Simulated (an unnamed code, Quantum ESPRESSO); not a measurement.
# 1T-SbSeI, 1 layer in an electric field, part 6 of 6

How does 1T-SbSeI, 1 layer respond to a gate-like field without added charge?

Quantum ESPRESSO 7.5; plane-wave DFT, PBEsol, GBRV ultrasoft pseudopotentials; geometry and cross-check by the unnamed code with PAW datasets.

So far. Step 14 (Valence density): The density integrates to 28.000 electrons, as the 28 of the input ask. Step 19 (Cross-check with the unnamed code: field 0.1 V/Å): At 0.1 V/Å the unnamed code's dipole is 0.0453 e Å against 0.0456 from pw.x, under another functional.

### Step 22. Self-consistent run, with conv_thr = 0.0001

How much does a setting matter? One run is repeated with a change.

Level of this step: plane-wave DFT, PBEsol, GBRV ultrasoft pseudopotentials (Quantum ESPRESSO 7.5).

f1.w0.in reads:

```
&control
  prefix = 'f1.w0'
  outdir = './out'
  pseudo_dir = './pseudo'
  calculation = 'scf'
  tprnfor = .true.
  tefield = .true.
  dipfield = .true.
/
&system
  ibrav = 0
  nat = 3
  ntyp = 3
  ecutwfc = 40
  ecutrho = 200
  occupations = 'smearing'
  smearing = 'fd'
  degauss = 0.004
  edir = 3
  emaxpos = 0.97
  eopreg = 0.04
  eamp = 0.00194469
/
&electrons
  conv_thr = 0.0001
  mixing_beta = 0.4
  electron_maxstep = 120
  mixing_mode = 'plain'
/
ATOMIC_SPECIES
  I   126.9045  i_pbesol_v1.uspp.F.UPF
  Sb  121.7600  sb_pbesol_v1.4.uspp.F.UPF
  Se  78.9710  se_pbesol_v1.uspp.F.UPF
CELL_PARAMETERS angstrom
  4.17109799147019 0.00000000000000 0.00000000000000
  -2.08554899573510 3.61227682228743 0.00000000000000
  0.00000000000000 0.00000000000000 19.99951535300000
ATOMIC_POSITIONS crystal
  I   0.666666666667 0.333333333333 0.408964072626
  Sb  0.000000000000 0.000000000000 0.514408974314
  Se  0.333333333333 0.666666666667 0.587877286860
K_POINTS automatic
  6 6 1 0 0 0
```

Run with:

```bash
$ OMP_NUM_THREADS=1 mpirun -n 4 pw.x -nk 2 -in f1.w0.in > f1.w0.out
```

The program printed:

```text
[banner, memory and clock lines left out]
Program PWSCF v.7.5 starts
[citation notice left out]

[...]
bravais-lattice index     =            0
     lattice parameter (alat)  =       7.8822  a.u.
     unit-cell volume          =    2033.5155 (a.u.)^3
     number of atoms/cell      =            3
     number of atomic types    =            3
     number of electrons       =        28.00
     number of Kohn-Sham states=           18
     kinetic-energy cutoff     =      40.0000  Ry
     charge density cutoff     =     200.0000  Ry
     scf convergence threshold =      1.0E-04
     mixing beta               =       0.4000
     number of iterations used =            8  plain     mixing
     Exchange-correlation= SLA  PW   PSX  PSC
                           (   1   4  10   8   0   0   0)

[...]
PseudoPot. # 1 for I  read from file:
     ./pseudo/i_pbesol_v1.uspp.F.UPF
     Pseudo is Ultrasoft + core correction, Zval =  7.0
     Generated by new atomic code, or converted to UPF format
     Using radial grid of  893 points,  6 beta functions with:
                l(1) =   0
                l(2) =   0
                l(3) =   1
                l(4) =   1
                l(5) =   2
                l(6) =   2
     Q(r) pseudized with  8 coefficients,  rinner =    1.500   1.500   1.500
                                                       1.500   1.500

     PseudoPot. # 2 for Sb read from file:
     ./pseudo/sb_pbesol_v1.4.uspp.F.UPF
     Pseudo is Ultrasoft + core correction, Zval = 15.0
     Generated by new atomic code, or converted to UPF format
     Using radial grid of  891 points,  6 beta functions with:
                l(1) =   0
                l(2) =   0
                l(3) =   1
                l(4) =   1
                l(5) =   2
                l(6) =   2
     Q(r) pseudized with  8 coefficients,  rinner =    1.350   1.350   1.350
                                                       1.350   1.350

     PseudoPot. # 3 for Se read from file:
     ./pseudo/se_pbesol_v1.uspp.F.UPF
     Pseudo is Ultrasoft + core correction, Zval =  6.0
     Generated by new atomic code, or converted to UPF format
     Using radial grid of  877 points,  6 beta functions with:
                l(1) =   0
                l(2) =   0
                l(3) =   1
                l(4) =   1
                l(5) =   2
                l(6) =   2
     Q(r) pseudized with  8 coefficients,  rinner =    1.300   1.300   1.300
                                                       1.300   1.300

     atomic species   valence    mass     pseudopotential
     I                 7.00   126.90450     I ( 1.00)
     Sb               15.00   121.76000     Sb( 1.00)
     Se                6.00    78.97100     Se( 1.00)

     No symmetry found

[...]
number of k points=    20  Fermi-Dirac smearing, width (Ry)=  0.0040
[...]
Dense  grid:    97149 G-vectors     FFT dimensions: (  36,  36, 180)

     Smooth grid:    69381 G-vectors     FFT dimensions: (  32,  32, 160)

     Check: negative core charge=   -0.000001

     Initial potential from superposition of free atoms

     starting charge      26.9998, renormalised to      28.0000

     negative rho (up, down):  3.538E-04 0.000E+00

     Adding external electric field

     Computed dipole along edir(3) :
        Dipole                0.4160 Ry au,          1.0574 Debye
        Dipole field          0.0026 Ry au,

        E field amplitude [Ha a.u.]:  1.9447E-03
        Potential amp.       -0.0454 Ry
        Total length         36.2819 bohr

     Starting wfcs are   17 randomized atomic wfcs +    1 random wfcs

     Self-consistent Calculation

     iteration #  1     ecut=    40.00 Ry     beta= 0.40
     Davidson diagonalization with overlap
     ethr =  1.00E-02,  avg # of iterations =  5.8

     negative rho (up, down):  2.244E-04 0.000E+00

     Adding external electric field

     Computed dipole along edir(3) :
        Dipole               -1.0986 Ry au,         -2.7924 Debye
        Dipole field         -0.0068 Ry au,

        E field amplitude [Ha a.u.]:  1.9447E-03
        Potential amp.        0.6338 Ry
        Total length         36.2819 bohr

     total energy              =    -292.84676166 Ry
     estimated scf accuracy    <       0.74187599 Ry

     iteration #  2     ecut=    40.00 Ry     beta= 0.40
[...]
negative rho (up, down):  2.453E-04 0.000E+00

[...]
Dipole                0.2485 Ry au,          0.6316 Debye
[...]
E field amplitude [Ha a.u.]:  1.9447E-03
[...]
total energy              =    -292.62774669 Ry
     estimated scf accuracy    <       4.74680797 Ry

     iteration #  3     ecut=    40.00 Ry     beta= 0.40
[...]
negative rho (up, down):  2.165E-04 0.000E+00

[...]
Dipole                0.0703 Ry au,          0.1788 Debye
[...]
E field amplitude [Ha a.u.]:  1.9447E-03
[...]
total energy              =    -293.07815302 Ry
     estimated scf accuracy    <       0.12385082 Ry

     iteration #  4     ecut=    40.00 Ry     beta= 0.40
[...]
negative rho (up, down):  2.615E-04 0.000E+00

[...]
Dipole                0.0952 Ry au,          0.2419 Debye
[...]
E field amplitude [Ha a.u.]:  1.9447E-03
[...]
total energy              =    -293.08919314 Ry
     estimated scf accuracy    <       0.00503706 Ry

     iteration #  5     ecut=    40.00 Ry     beta= 0.40
[...]
negative rho (up, down):  3.023E-04 0.000E+00

[...]
Dipole                0.0882 Ry au,          0.2241 Debye
[...]
E field amplitude [Ha a.u.]:  1.9447E-03
[...]
total energy              =    -293.08977457 Ry
     estimated scf accuracy    <       0.00096793 Ry

     iteration #  6     ecut=    40.00 Ry     beta= 0.40
[...]
negative rho (up, down):  3.287E-04 0.000E+00

[...]
Dipole                0.0837 Ry au,          0.2127 Debye
[...]
E field amplitude [Ha a.u.]:  1.9447E-03
[...]
total energy              =    -293.08974680 Ry
     estimated scf accuracy    <       0.00022542 Ry

     iteration #  7     ecut=    40.00 Ry     beta= 0.40
[...]
negative rho (up, down):  3.519E-04 0.000E+00

[...]
Dipole                0.0940 Ry au,          0.2390 Debye
[...]
E field amplitude [Ha a.u.]:  1.9447E-03
[...]
End of self-consistent calculation

          k = 0.0000 0.0000 0.0000 (  8627 PWs)   bands (ev):

   -31.0794 -31.0774 -31.0774 -31.0743 -31.0743 -15.3364 -14.2647  -9.7066
    -4.1169  -3.6707  -3.6707  -2.8337  -2.8337  -2.6537  -0.8666  -0.0232
    -0.0232   2.7193

          k = 0.0000 0.1925 0.0000 (  8656 PWs)   bands (ev):

   -31.0789 -31.0772 -31.0758 -31.0752 -31.0745 -15.1361 -14.1649  -9.8948
    -5.0198  -4.1102  -4.0377  -3.5817  -2.8663  -2.1237  -0.5029   0.3639
     0.4724   3.0434

[...]
the Fermi energy is    -1.4385 ev

!    total energy              =    -293.08977938 Ry
     estimated scf accuracy    <       0.00000482 Ry
     smearing contrib. (-TS)   =      -0.00000016 Ry
     internal energy E=F+TS    =    -293.08977922 Ry

     The total energy is F=E-TS. E is the sum of the following terms:
     one-electron contribution =    -771.53157884 Ry
     hartree contribution      =     390.72944023 Ry
     xc contribution           =    -120.71090688 Ry
     ewald contribution        =     208.42357734 Ry
     electric field correction =      -0.00031109 Ry

     convergence has been achieved in   7 iterations

     negative rho (up, down):  3.519E-04 0.000E+00

     Forces acting on atoms (cartesian axes, Ry/au):

     atom    1 type  1   force =    -0.00000001    0.00000056    0.00777952
     atom    2 type  2   force =     0.00000069   -0.00000045    0.00317149
     atom    3 type  3   force =    -0.00000067   -0.00000010   -0.01095101

     Total force =     0.013802     Total SCF correction =     0.006239
     SCF correction compared to forces is large: reduce conv_thr to get better values

[...]
```

The changed values were drawn from a wide range, not chosen for quality; the comparison shows what they did here together.

Beside the run it was changed from:

```
                     quantity   this run  unchanged run  difference
dipole along the normal (e·Å)    0.04976        0.04555      0.0042
             free energy (eV)  -3987.690      -3987.690      1.2e-4
               SCF iterations          7              9
```

The free energy moves by +0.04 meV an atom.

This run starts from superposed atoms, the unchanged one from a saved density, so their iteration counts don't compare.

The physical values in this table move by up to 9.2 %.

### Step 23. The arithmetic

α = Δp/E = (0.04555 − (-0.00194)) e Å / 0.1 V/Å = 0.4749 e Å²/V; times e/(4πε₀) = 14.40 V Å this is 6.838 Å³. With A = 15.067 Å², 4πα/A = 5.703 Å.

### Step 24. What came out

```yaml
polarisability_along_the_normal_a_cell: 6.84 Å³
sheet_polarisability_4pi_alpha_a: 5.70 Å
dipole_without_a_field: -0.0019 e·Å
kohn_sham_ionisation_potential_upper_face: 5.74 eV
gap_along_the_path_at_0_v_a: 1.22 eV
gap_along_the_path_at_0p2_v_a: 1.21 eV
gap_along_the_path_at_minus_0p2_v_a: 1.24 eV
```

The sheet answers a field with a polarisability of 6.84 Å³ a cell, or 4πα/A = 5.70 Å (PBEsol, GBRV ultrasoft). In pw.x the dipole follows the field linearly over the range tried. A perfect conductor 5.70 Å thick would screen alike; the outer atoms lie 3.58 Å apart. At 0.1 V/Å the sheet takes 0.570 eV off the potential drop. At 0.2 V/Å the gap along the path goes from 1.22 to 1.21 eV. Quantum ESPRESSO and the unnamed code give 6.839 and 6.852 Å³ for the polarisability (pw.x from 0 and 0.1 V/Å, the unnamed code from ±0.1 V/Å, under PBE), which agree. The ions stay at their zero-field places, so this is the electrons' response alone. Semilocal gaps are too small, and in strong fields empty levels can belong to the vacuum. Spin-orbit coupling is left out; depending on the atoms that carry the levels of interest, it can split and shift them by tens to hundreds of meV.

[Logs are printed without paths, hosts, clocks, repeated set-up lines and the standing remarks that a program may print on its own settings, such as how far it seeks lower states.]

[Hosts, paths, dates, database ids (printed as entryN), source tags and the programs' standing remarks are cut or masked in the printed files.]

[Maps of the electrostatic potential energy from the unnamed code leave out the sawtooth potential of an applied field or a dipole correction, so their vacuum need not be flat; planar profiles and work functions include it.]
